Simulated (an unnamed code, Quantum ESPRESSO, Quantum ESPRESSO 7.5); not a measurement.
## Conductance against width: vacuum gaps between two Pb(111) faces

Wanted: T at the Fermi level along a series, and its decay constant, for vacuum gaps between two Pb(111) faces.

Program: Quantum ESPRESSO 7.5. Level of theory: plane-wave DFT, PBE, GBRV ultrasoft pseudopotentials (cross-check by the unnamed code with PAW datasets). Results are calculated unless marked as measured.

Most raw output is cut from this account.

### Step 1. Set-up

The cell holds 12 atoms: 12 Pb. Cell: a = 3.557 Å, b = 3.557 Å, c = 36.945 Å, α = 90.0°, β = 90.0°, γ = 60.0°. It derives from Pb. Regions: left lead, 6 atoms (6 Pb); right lead, 6 atoms (6 Pb). The structure is stacked along c, and the current runs across the ab planes.

### Step 2. Self-consistent run, 5 Å

One periodic cell holds a stretch of lead, the junction and more lead; the atoms stay as built.

The input, j0.scf.in:

```
&control
  prefix = 'j0.scf'
  outdir = './out'
  pseudo_dir = './pseudo'
  calculation = 'scf'
  tprnfor = .true.
/
&system
  ibrav = 0
  nat = 12
  ntyp = 1
  ecutwfc = 40
  ecutrho = 200
  occupations = 'smearing'
  smearing = 'mv'
  degauss = 0.01
/
&electrons
  conv_thr = 1e-07
  mixing_beta = 0.25
  electron_maxstep = 120
  mixing_mode = 'local-TF'
/
ATOMIC_SPECIES
  Pb  207.2000  pb_pbe_v1.uspp.F.UPF
CELL_PARAMETERS angstrom
  3.55674710936833 0.00000000000000 0.00000000000000
  1.77837355468417 3.08023335154985 0.00000000000000
  0.00000000000000 0.00000000000000 36.94479039426199
ATOMIC_POSITIONS crystal
  Pb  0.000000000000 0.000000000000 0.000000000000
  Pb  0.333333333000 0.333333333000 0.078605720131
  Pb  0.666666667000 0.666666667000 0.157211440262
  Pb  0.000000000000 0.000000000000 0.235817160393
  Pb  0.333333333000 0.333333333000 0.314422880523
  Pb  0.666666667000 0.666666667000 0.393028600654
  Pb  0.000000000000 0.000000000000 0.528365679215
  Pb  0.333333333000 0.333333333000 0.606971399346
  Pb  0.666666667000 0.666666667000 0.685577119477
  Pb  0.000000000000 0.000000000000 0.764182839607
  Pb  0.333333333000 0.333333333000 0.842788559738
  Pb  0.666666667000 0.666666667000 0.921394279869
K_POINTS automatic
  8 8 1 0 0 0
```

Command:

```bash
OMP_NUM_THREADS=1 mpirun -n 4 pw.x -nk 4 -in j0.scf.in > j0.scf.out
```

Numbers from this step:

- free energy: -26801.3580 eV
- Fermi energy: 9.829 eV

The run needed 9 iterations to bring the estimated error under 1e-07 Ry; the largest force on any atom, held or free, is 0.21 eV/Å.

### Step 3. Transmission with pwcond.x, 5 Å

prefixt takes both regions from one run: the lead from 0 to bdl, the scattering region from bdl to bds (units of alat). ikind = 1 puts the same lead on both sides. The program's T_tot counts both spins in a run without spin; the tables below give T per spin.

The input, j0.cond.in:

```
&inputcond
  outdir = './out'
  prefixt = 'j0.scf'
  tran_file = 'j0.cond.dat'
  bdl = 2.4494897422
  bds = 10.3872412780
  ikind = 1
  ewind = 4.0
  epsproj = 1e-05
  nz1 = 7
  energy0 = 0.4
  denergy = -0.4
/
10
  0.00000000 0.00000000 0.01562500
  0.00000000 0.12500000 0.09375000
  0.00000000 0.25000000 0.09375000
  0.00000000 0.37500000 0.09375000
  0.00000000 0.50000000 0.04687500
  0.12500000 0.25000000 0.09375000
  0.12500000 0.37500000 0.18750000
  0.12500000 0.50000000 0.18750000
  0.25000000 0.50000000 0.09375000
  0.25000000 0.62500000 0.09375000
3
```

Command:

```bash
OMP_NUM_THREADS=1 mpirun -n 4 pwcond.x -in j0.cond.in > j0.cond.out
```

Read from the output:

| Property | Result |
| --- | --- |
| lead channels at the Fermi level, one spin | 1.234 |
| transmission at the Fermi level, one spin | 0.1826 |
| conductance | 0.1826 G₀ |

Per spin; mean over the k mesh across the current. Table of open channels, zone mean by energy, zero at the Fermi level:

| energy (eV) | open channels, zone mean |
| --- | --- |
| -0.400 | 1.42 |
| 0.000 | 1.23 |
| 0.400 | 1.52 |

Per spin; mean over the k mesh across the current. The transmission, zone mean by energy, zero at the Fermi level:

| energy (eV) | transmission, zone mean |
| --- | --- |
| -0.400 | 0.159 |
| 0.000 | 0.183 |
| 0.400 | 0.247 |

At 0.000 eV; k in fractions of b1, b2. Transmission by k point:

| k1 | k2 | weight | t | channels |
| --- | --- | --- | --- | --- |
| 0 | 0 | 0.01562 | 0.3742 | 1 |
| 0 | 0.125 | 0.09375 | 0.3637 | 1 |
| 0 | 0.25 | 0.09375 | 0.1962 | 2 |
| 0 | 0.375 | 0.09375 | 0.2274 | 1 |
| 0 | 0.5 | 0.04688 | 0 | 0 |
| 0.125 | 0.25 | 0.09375 | 0.361 | 1 |
| 0.125 | 0.375 | 0.1875 | 0.2316 | 2 |
| 0.125 | 0.5 | 0.1875 | 0.1079 | 1 |
| 0.25 | 0.5 | 0.09375 | 0.03779 | 1 |
| 0.25 | 0.625 | 0.09375 | 0.02012 | 1 |

### Step 4. Cross-check with the unnamed code, 5 Å

As a check, the same structure is run in the unnamed code.

Level of this step: plane-wave DFT, PBE, unnamed-code PAW (unnamed code).

The input, input.yaml:

```yaml
crystal:
  lattice:
    - [3.5567471094, 0.0, 0.0]
    - [1.7783735547, 3.0802333515, 0.0]
    - [0.0, 0.0, 36.9447903943]
  atoms:
    - { symbol: Pb, position: [0.0, 0.0, 0.0] }
    - { symbol: Pb, position: [0.333333333, 0.333333333, 0.0786057201] }
    - { symbol: Pb, position: [0.666666667, 0.666666667, 0.1572114403] }
    - { symbol: Pb, position: [0.0, 0.0, 0.2358171604] }
    - { symbol: Pb, position: [0.333333333, 0.333333333, 0.3144228805] }
    - { symbol: Pb, position: [0.666666667, 0.666666667, 0.3930286007] }
    - { symbol: Pb, position: [0.0, 0.0, 0.5283656792] }
    - { symbol: Pb, position: [0.333333333, 0.333333333, 0.6069713993] }
    - { symbol: Pb, position: [0.666666667, 0.666666667, 0.6855771195] }
    - { symbol: Pb, position: [0.0, 0.0, 0.7641828396] }
    - { symbol: Pb, position: [0.333333333, 0.333333333, 0.8427885597] }
    - { symbol: Pb, position: [0.666666667, 0.666666667, 0.9213942799] }
kpoints:
  mp_grid: { grid: [8, 8, 1] }
hamiltonian:
  xc: pbe
scf:
  occupations: { method: fermi_dirac, width: 0.1 }
  convergence: { dr2_threshold: 1.0e-08 }
output:
  transmission: { leads: [[0, 3]], e_range: [-0.4, 0.4], de: 0.4, kmesh: [8, 8] }
  write_potential: true
  write_density: true
  volumetric_format: npy
  elf: true
```

Command:

```bash
dft run input.yaml --threads 4 --pin off --max-ram 8192MiB --backend cpu --events-out ev --progress --plain --runs-dir out
```

Elapsed: 15 s, on 4 threads; peak memory 1.2 GiB.

Numbers from this step:

```
free energy                                  : -142876.7833 eV
energy at zero smearing                      : -142876.6776 eV
smearing term TS                             : 0.2114 eV
Fermi energy                                 : 9.530 eV
symmetry operations                          : 12
transmission at the Fermi level, one spin    : 0.1814
step of the lead's Hamiltonian over a period : 162.3 meV
```

Per spin; mean over the k mesh across the current. Table of transmission, zone mean by energy, zero at the Fermi level:

| energy (eV) | transmission, zone mean |
| --- | --- |
| -0.400 | 0.159 |
| 0.000 | 0.181 |
| 0.400 | 0.232 |

Per spin; mean over the k mesh across the current. Open channels, zone mean against energy, zero at the Fermi level:

| energy (eV) | open channels, zone mean |
| --- | --- |
| -0.400 | 1.42 |
| 0.000 | 1.23 |
| 0.400 | 1.38 |

Valence density in the ca plane at fractional y = 0.000, with atoms of Pb within 0.2 Å of it. It is the smooth field of the valence electrons, not physical close to the nuclei.

Ten steps, logarithmic in the rise over the least value, from '0' (0.01 × 1e0 e/Å³) to '9' (9.07 × 1e0 e/Å³), each cell a mean:
```
11111100011111000000013689863211111000011111
11111111111111000000012467642111111110111111
12222211112322100000001234321112232211122222
12333221123332100000000112111112343211123332
12343321123433100000000111111112343211223432
12333211123332100000001222211112333211123332
11222111112221100000012355432111222111112221
11111100011111000000013578753111111100011111
11111000001110000000014799963211111000001111
```
Columns run along c (16.0 Å, from fractional 0.28 to 0.72 of the cell), rows up along a (3.6 Å). Atoms in or near the plane, at fractional coordinates: Pb at (0.53, 0.00).

ELF in the ca plane at fractional y = 0.000, with atoms of Pb within 0.2 Å of it. It is the smooth field of the valence electrons, not physical close to the nuclei.

Values, 5 rows by 16 columns, each cell a mean:
```
0.21 0.21 0.15 0.19 0.25 0.17 0.04 0.28 0.36 0.21 0.31 0.25 0.21 0.12 0.20 0.23
0.28 0.34 0.24 0.28 0.36 0.28 0.04 0.16 0.35 0.34 0.24 0.31 0.34 0.21 0.32 0.33
0.32 0.38 0.27 0.31 0.39 0.33 0.05 0.09 0.24 0.25 0.20 0.34 0.37 0.24 0.35 0.36
0.26 0.31 0.22 0.26 0.34 0.25 0.04 0.20 0.39 0.36 0.26 0.29 0.31 0.19 0.29 0.30
0.20 0.18 0.13 0.17 0.23 0.15 0.04 0.30 0.33 0.14 0.32 0.24 0.18 0.11 0.17 0.21
```
Columns run along c (16.0 Å, from fractional 0.28 to 0.72 of the cell), rows up along a (3.6 Å). Atoms in or near the plane, at fractional coordinates: Pb at (0.53, 0.00).

The unnamed code finds T = 0.181 against pwcond's 0.183.

### Step 5. Ground state, 6 Å

Level of this step: plane-wave DFT, PBE, GBRV ultrasoft pseudopotentials (Quantum ESPRESSO 7.5).

The input, j1.scf.in:

```
&control
  prefix = 'j1.scf'
  outdir = './out'
  pseudo_dir = './pseudo'
  calculation = 'scf'
  tprnfor = .true.
/
&system
  ibrav = 0
  nat = 12
  ntyp = 1
  ecutwfc = 40
  ecutrho = 200
  occupations = 'smearing'
  smearing = 'mv'
  degauss = 0.01
/
&electrons
  conv_thr = 1e-07
  mixing_beta = 0.25
  electron_maxstep = 120
  mixing_mode = 'local-TF'
/
ATOMIC_SPECIES
  Pb  207.2000  pb_pbe_v1.uspp.F.UPF
CELL_PARAMETERS angstrom
  3.55674710936833 0.00000000000000 0.00000000000000
  1.77837355468417 3.08023335154985 0.00000000000000
  0.00000000000000 0.00000000000000 37.94479039426199
ATOMIC_POSITIONS crystal
  Pb  0.000000000000 0.000000000000 0.000000000000
  Pb  0.333333333000 0.333333333000 0.076534138780
  Pb  0.666666667000 0.666666667000 0.153068277561
  Pb  0.000000000000 0.000000000000 0.229602416341
  Pb  0.333333333000 0.333333333000 0.306136555121
  Pb  0.666666667000 0.666666667000 0.382670693901
  Pb  0.000000000000 0.000000000000 0.540795167318
  Pb  0.333333333000 0.333333333000 0.617329306099
  Pb  0.666666667000 0.666666667000 0.693863444879
  Pb  0.000000000000 0.000000000000 0.770397583659
  Pb  0.333333333000 0.333333333000 0.846931722439
  Pb  0.666666667000 0.666666667000 0.923465861220
K_POINTS automatic
  8 8 1 0 0 0
```

Command:

```bash
OMP_NUM_THREADS=1 mpirun -n 4 pw.x -nk 4 -in j1.scf.in > j1.scf.out
```

This step gave:

* free energy: -26801.3297 eV
* Fermi energy: 9.460 eV

### Step 6. Transmission with pwcond.x, 6 Å

j1.cond.in is the input of step 3 with these lines changed:

```diff
@@ -2,6 +2,6 @@
   outdir = './out'
-  prefixt = 'j0.scf'
-  tran_file = 'j0.cond.dat'
+  prefixt = 'j1.scf'
+  tran_file = 'j1.cond.dat'
   bdl = 2.4494897422
-  bds = 10.3872412780
+  bds = 10.6683970559
   ikind = 1
```

Command:

```bash
OMP_NUM_THREADS=1 mpirun -n 4 pwcond.x -in j1.cond.in > j1.cond.out
```

Numbers from this step:

```
transmission at the Fermi level, one spin : 0.03288
conductance                               : 0.03288 G₀
```

Per spin; mean over the k mesh across the current. Table of transmission, zone mean by energy, zero at the Fermi level:

| energy (eV) | transmission, zone mean |
| --- | --- |
| -0.400 | 0.0284 |
| 0.000 | 0.0329 |
| 0.400 | 0.0468 |

T goes from 0.183 to 0.0329, a factor of 5.6.

### Step 7. The same in the unnamed code, 6 Å

Level of this step: plane-wave DFT, PBE, unnamed-code PAW (unnamed code).

input.yaml, the sections that differ from step 4:

```yaml
crystal:
  lattice:
    - [3.5567471094, 0.0, 0.0]
    - [1.7783735547, 3.0802333515, 0.0]
    - [0.0, 0.0, 37.9447903943]
  atoms:
    - { symbol: Pb, position: [0.0, 0.0, 0.0] }
    - { symbol: Pb, position: [0.333333333, 0.333333333, 0.0765341388] }
    - { symbol: Pb, position: [0.666666667, 0.666666667, 0.1530682776] }
    - { symbol: Pb, position: [0.0, 0.0, 0.2296024163] }
    - { symbol: Pb, position: [0.333333333, 0.333333333, 0.3061365551] }
    - { symbol: Pb, position: [0.666666667, 0.666666667, 0.3826706939] }
    - { symbol: Pb, position: [0.0, 0.0, 0.5407951673] }
    - { symbol: Pb, position: [0.333333333, 0.333333333, 0.6173293061] }
    - { symbol: Pb, position: [0.666666667, 0.666666667, 0.6938634449] }
    - { symbol: Pb, position: [0.0, 0.0, 0.7703975837] }
    - { symbol: Pb, position: [0.333333333, 0.333333333, 0.8469317224] }
    - { symbol: Pb, position: [0.666666667, 0.666666667, 0.9234658612] }
# kpoints, hamiltonian, scf, output: as in step 4
```

Command:

```bash
dft run input.yaml --threads 4 --pin off --max-ram 8192MiB --backend cpu --events-out ev --progress --plain --runs-dir out
```

Run time: 16 s. Hardware: 4 threads; peak memory 1.2 GiB.

Read from the output:

| Item | Value |
| --- | --- |
| free energy | -142876.7527 eV |
| energy at zero smearing | -142876.6485 eV |
| smearing term TS | 0.2085 eV |
| Fermi energy | 9.172 eV |
| transmission at the Fermi level, one spin | 0.03647 |
| step of the lead's Hamiltonian over a period | 157.3 meV |

Per spin; mean over the k mesh across the current. The transmission, zone mean by energy, zero at the Fermi level:

| energy (eV) | transmission, zone mean |
| --- | --- |
| -0.400 | 0.0281 |
| 0.000 | 0.0365 |
| 0.400 | 0.0493 |

The unnamed code finds T = 0.0365 against pwcond's 0.0329.

### Step 8. Self-consistent run, 7 Å

Level of this step: plane-wave DFT, PBE, GBRV ultrasoft pseudopotentials (Quantum ESPRESSO 7.5).

The input, j2.scf.in:

```
&control
  prefix = 'j2.scf'
  outdir = './out'
  pseudo_dir = './pseudo'
  calculation = 'scf'
  tprnfor = .true.
/
&system
  ibrav = 0
  nat = 12
  ntyp = 1
  ecutwfc = 40
  ecutrho = 200
  occupations = 'smearing'
  smearing = 'mv'
  degauss = 0.01
/
&electrons
  conv_thr = 1e-07
  mixing_beta = 0.25
  electron_maxstep = 120
  mixing_mode = 'local-TF'
/
ATOMIC_SPECIES
  Pb  207.2000  pb_pbe_v1.uspp.F.UPF
CELL_PARAMETERS angstrom
  3.55674710936833 0.00000000000000 0.00000000000000
  1.77837355468417 3.08023335154985 0.00000000000000
  0.00000000000000 0.00000000000000 38.94479039426199
ATOMIC_POSITIONS crystal
  Pb  0.000000000000 0.000000000000 0.000000000000
  Pb  0.333333333000 0.333333333000 0.074568942973
  Pb  0.666666667000 0.666666667000 0.149137885947
  Pb  0.000000000000 0.000000000000 0.223706828920
  Pb  0.333333333000 0.333333333000 0.298275771894
  Pb  0.666666667000 0.666666667000 0.372844714867
  Pb  0.000000000000 0.000000000000 0.552586342159
  Pb  0.333333333000 0.333333333000 0.627155285133
  Pb  0.666666667000 0.666666667000 0.701724228106
  Pb  0.000000000000 0.000000000000 0.776293171080
  Pb  0.333333333000 0.333333333000 0.850862114053
  Pb  0.666666667000 0.666666667000 0.925431057027
K_POINTS automatic
  8 8 1 0 0 0
```

Command:

```bash
OMP_NUM_THREADS=1 mpirun -n 4 pw.x -nk 4 -in j2.scf.in > j2.scf.out
```

This step gave:

| Item | Value |
| --- | --- |
| free energy | -26801.3286 eV |
| Fermi energy | 9.111 eV |

### Step 9. The open system, 7 Å

j2.cond.in is the input of step 6 with these lines changed:

```diff
@@ -2,6 +2,6 @@
   outdir = './out'
-  prefixt = 'j1.scf'
-  tran_file = 'j1.cond.dat'
+  prefixt = 'j2.scf'
+  tran_file = 'j2.cond.dat'
   bdl = 2.4494897422
-  bds = 10.6683970559
+  bds = 10.9495528337
   ikind = 1
```

Command:

```bash
OMP_NUM_THREADS=1 mpirun -n 4 pwcond.x -in j2.cond.in > j2.cond.out
```

This step gave:

| Property | Result |
| --- | --- |
| lead channels at the Fermi level, one spin | 1.141 |
| transmission at the Fermi level, one spin | 0.007163 |
| conductance | 0.007163 G₀ |

Per spin; mean over the k mesh across the current. The transmission, zone mean by energy, zero at the Fermi level:

| energy (eV) | transmission, zone mean |
| --- | --- |
| -0.400 | 0.00447 |
| 0.000 | 0.00716 |
| 0.400 | 0.00950 |

At 0.000 eV; k in fractions of b1, b2. Transmission by k point:

| k1 | k2 | weight | t | channels |
| --- | --- | --- | --- | --- |
| 0 | 0 | 0.01562 | 0.02668 | 1 |
| 0 | 0.125 | 0.09375 | 0.02179 | 1 |
| 0 | 0.25 | 0.09375 | 0.01867 | 1 |
| 0 | 0.375 | 0.09375 | 0.003797 | 1 |
| 0 | 0.5 | 0.04688 | 0 | 0 |
| 0.125 | 0.25 | 0.09375 | 0.01571 | 1 |
| 0.125 | 0.375 | 0.1875 | 0.004791 | 2 |
| 0.125 | 0.5 | 0.1875 | 0.00105 | 1 |
| 0.25 | 0.5 | 0.09375 | 2.77e-4 | 1 |
| 0.25 | 0.625 | 0.09375 | 4.18e-5 | 1 |

T goes from 0.0329 to 0.00716, a factor of 4.6.

### Step 10. Cross-check with the unnamed code, 7 Å

Level of this step: plane-wave DFT, PBE, unnamed-code PAW (unnamed code).

input.yaml, the sections that differ from step 7:

```yaml
crystal:
  lattice:
    - [3.5567471094, 0.0, 0.0]
    - [1.7783735547, 3.0802333515, 0.0]
    - [0.0, 0.0, 38.9447903943]
  atoms:
    - { symbol: Pb, position: [0.0, 0.0, 0.0] }
    - { symbol: Pb, position: [0.333333333, 0.333333333, 0.074568943] }
    - { symbol: Pb, position: [0.666666667, 0.666666667, 0.1491378859] }
    - { symbol: Pb, position: [0.0, 0.0, 0.2237068289] }
    - { symbol: Pb, position: [0.333333333, 0.333333333, 0.2982757719] }
    - { symbol: Pb, position: [0.666666667, 0.666666667, 0.3728447149] }
    - { symbol: Pb, position: [0.0, 0.0, 0.5525863422] }
    - { symbol: Pb, position: [0.333333333, 0.333333333, 0.6271552851] }
    - { symbol: Pb, position: [0.666666667, 0.666666667, 0.7017242281] }
    - { symbol: Pb, position: [0.0, 0.0, 0.7762931711] }
    - { symbol: Pb, position: [0.333333333, 0.333333333, 0.8508621141] }
    - { symbol: Pb, position: [0.666666667, 0.666666667, 0.925431057] }
# kpoints, hamiltonian, scf, output: as in step 7
```

Command:

```bash
dft run input.yaml --threads 4 --pin off --max-ram 8192MiB --backend cpu --events-out ev --progress --plain --runs-dir out
```

The job ended after 16 s (4 threads; peak memory 1.3 GiB; 60 s of CPU time).

Read from the output:

| Property | Result |
| --- | --- |
| free energy | -142876.7496 eV |
| energy at zero smearing | -142876.6468 eV |
| smearing term TS | 0.2057 eV |
| Fermi energy | 8.834 eV |
| transmission at the Fermi level, one spin | 0.005872 |
| lead channels at the Fermi level, one spin | 1.234 |
| step of the lead's Hamiltonian over a period | 156.3 meV |

Per spin; mean over the k mesh across the current. Table of transmission, zone mean by energy, zero at the Fermi level:

| energy (eV) | transmission, zone mean |
| --- | --- |
| -0.400 | 0.00433 |
| 0.000 | 0.00587 |
| 0.400 | 0.00909 |

The unnamed code finds T = 0.00587 against pwcond's 0.00716.

### Step 11. Self-consistent run, 8 Å

Level of this step: plane-wave DFT, PBE, GBRV ultrasoft pseudopotentials (Quantum ESPRESSO 7.5).

The input, j3.scf.in:

```
&control
  prefix = 'j3.scf'
  outdir = './out'
  pseudo_dir = './pseudo'
  calculation = 'scf'
  tprnfor = .true.
/
&system
  ibrav = 0
  nat = 12
  ntyp = 1
  ecutwfc = 40
  ecutrho = 200
  occupations = 'smearing'
  smearing = 'mv'
  degauss = 0.01
/
&electrons
  conv_thr = 1e-07
  mixing_beta = 0.25
  electron_maxstep = 120
  mixing_mode = 'local-TF'
/
ATOMIC_SPECIES
  Pb  207.2000  pb_pbe_v1.uspp.F.UPF
CELL_PARAMETERS angstrom
  3.55674710936833 0.00000000000000 0.00000000000000
  1.77837355468417 3.08023335154985 0.00000000000000
  0.00000000000000 0.00000000000000 39.94479039426199
ATOMIC_POSITIONS crystal
  Pb  0.000000000000 0.000000000000 0.000000000000
  Pb  0.333333333000 0.333333333000 0.072702142767
  Pb  0.666666667000 0.666666667000 0.145404285533
  Pb  0.000000000000 0.000000000000 0.218106428300
  Pb  0.333333333000 0.333333333000 0.290808571066
  Pb  0.666666667000 0.666666667000 0.363510713833
  Pb  0.000000000000 0.000000000000 0.563787143401
  Pb  0.333333333000 0.333333333000 0.636489286167
  Pb  0.666666667000 0.666666667000 0.709191428934
  Pb  0.000000000000 0.000000000000 0.781893571700
  Pb  0.333333333000 0.333333333000 0.854595714467
  Pb  0.666666667000 0.666666667000 0.927297857233
K_POINTS automatic
  8 8 1 0 0 0
```

Command:

```bash
OMP_NUM_THREADS=1 mpirun -n 4 pw.x -nk 4 -in j3.scf.in > j3.scf.out
```

This step gave:

```
free energy  : -26801.3297 eV
Fermi energy : 8.783 eV
```

### Step 12. Transmission with pwcond.x, 8 Å

j3.cond.in is the input of step 9 with these lines changed:

```diff
@@ -2,6 +2,6 @@
   outdir = './out'
-  prefixt = 'j2.scf'
-  tran_file = 'j2.cond.dat'
+  prefixt = 'j3.scf'
+  tran_file = 'j3.cond.dat'
   bdl = 2.4494897422
-  bds = 10.9495528337
+  bds = 11.2307086115
   ikind = 1
```

Command:

```bash
OMP_NUM_THREADS=1 mpirun -n 4 pwcond.x -in j3.cond.in > j3.cond.out
```

Numbers from this step:

| Property | Result |
| --- | --- |
| transmission at the Fermi level, one spin | 0.001041 |
| conductance | 0.001041 G₀ |

Per spin; mean over the k mesh across the current. Transmission, zone mean against energy, zero at the Fermi level:

| energy (eV) | transmission, zone mean |
| --- | --- |
| -0.400 | 6.7e-4 |
| 0.000 | 0.00104 |
| 0.400 | 0.00177 |

T goes from 0.00716 to 0.00104, a factor of 6.9.

(Part 1 of 2 ends here.)

[Logs are printed without paths, hosts, clocks, repeated set-up lines and the standing remarks that a program may print on its own settings, such as how far it seeks lower states.]

[Hosts, paths, dates, database ids (printed as entryN), source tags and the programs' standing remarks are cut or masked in the printed files.]

[Maps of the electrostatic potential energy from the unnamed code leave out the sawtooth potential of an applied field or a dipole correction, so their vacuum need not be flat; planar profiles and work functions include it.]
